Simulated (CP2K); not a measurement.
Consider fluorosilane at its PBE geometry (Å).

```xyz
5

F     1.5459   -0.0330   -0.2516
Si   -0.0426    0.0010    0.0073
H    -0.5128    1.3992   -0.1753
H    -0.2999   -0.4619    1.3962
H    -0.6905   -0.9055   -0.9766
```

Method: CP2K XAS_TDP, all-electron GAPW, PBEh(45%), aug-pc-2, TDA, ZORA, spin–orbit coupling.

Q: Predict the bright core excitations at the Si L₂,₃ edge.

Leading lines: Si2 102.40 eV. The leading line of an atom is its first one with 35 % of the strongest within 2.5 eV of its lowest line over the strength cut. 

The first six lines of each atom computed with a strength over 0.0003:

| atom | energy (eV) | states | strength, one atom |
| --- | --- | --- | --- |
| Si2 (bonded to F and 3 H) | 100.44 | 3 | 0.0003 |
|  | 100.60 | 2 | 0.0055 |
|  | 100.76 | 1 | 0.0018 |
|  | 101.15 | 2 | 0.0059 |
|  | 101.39 | 1 | 0.0051 |
|  | 102.31 | 1 | 0.0006 |

Lines are vertical, at one geometry, with no vibrational structure. Without a correction of the core level, line positions, and the gaps between valence and Rydberg lines, follow the share of exact exchange. Rydberg lines, and the discretised continuum above threshold, depend on the basis and the box.

Run time: 2.2 min on 2 threads of Arm Neoverse V1, shared host (CP2K, core-level spectrum, PBEh(45%), all-electron, FH3Si, 5 atoms, basis aug-pc-2).

[Banner, clock and machine lines of the logs are left out without a mark of their own.]

[Logs are printed without paths, hosts, clocks, repeated set-up lines and the standing remarks that a program may print on its own settings, such as how far it seeks lower states.]

[Hosts, paths, dates, database ids (printed as entryN), source tags and the programs' standing remarks are cut or masked in the printed files.]
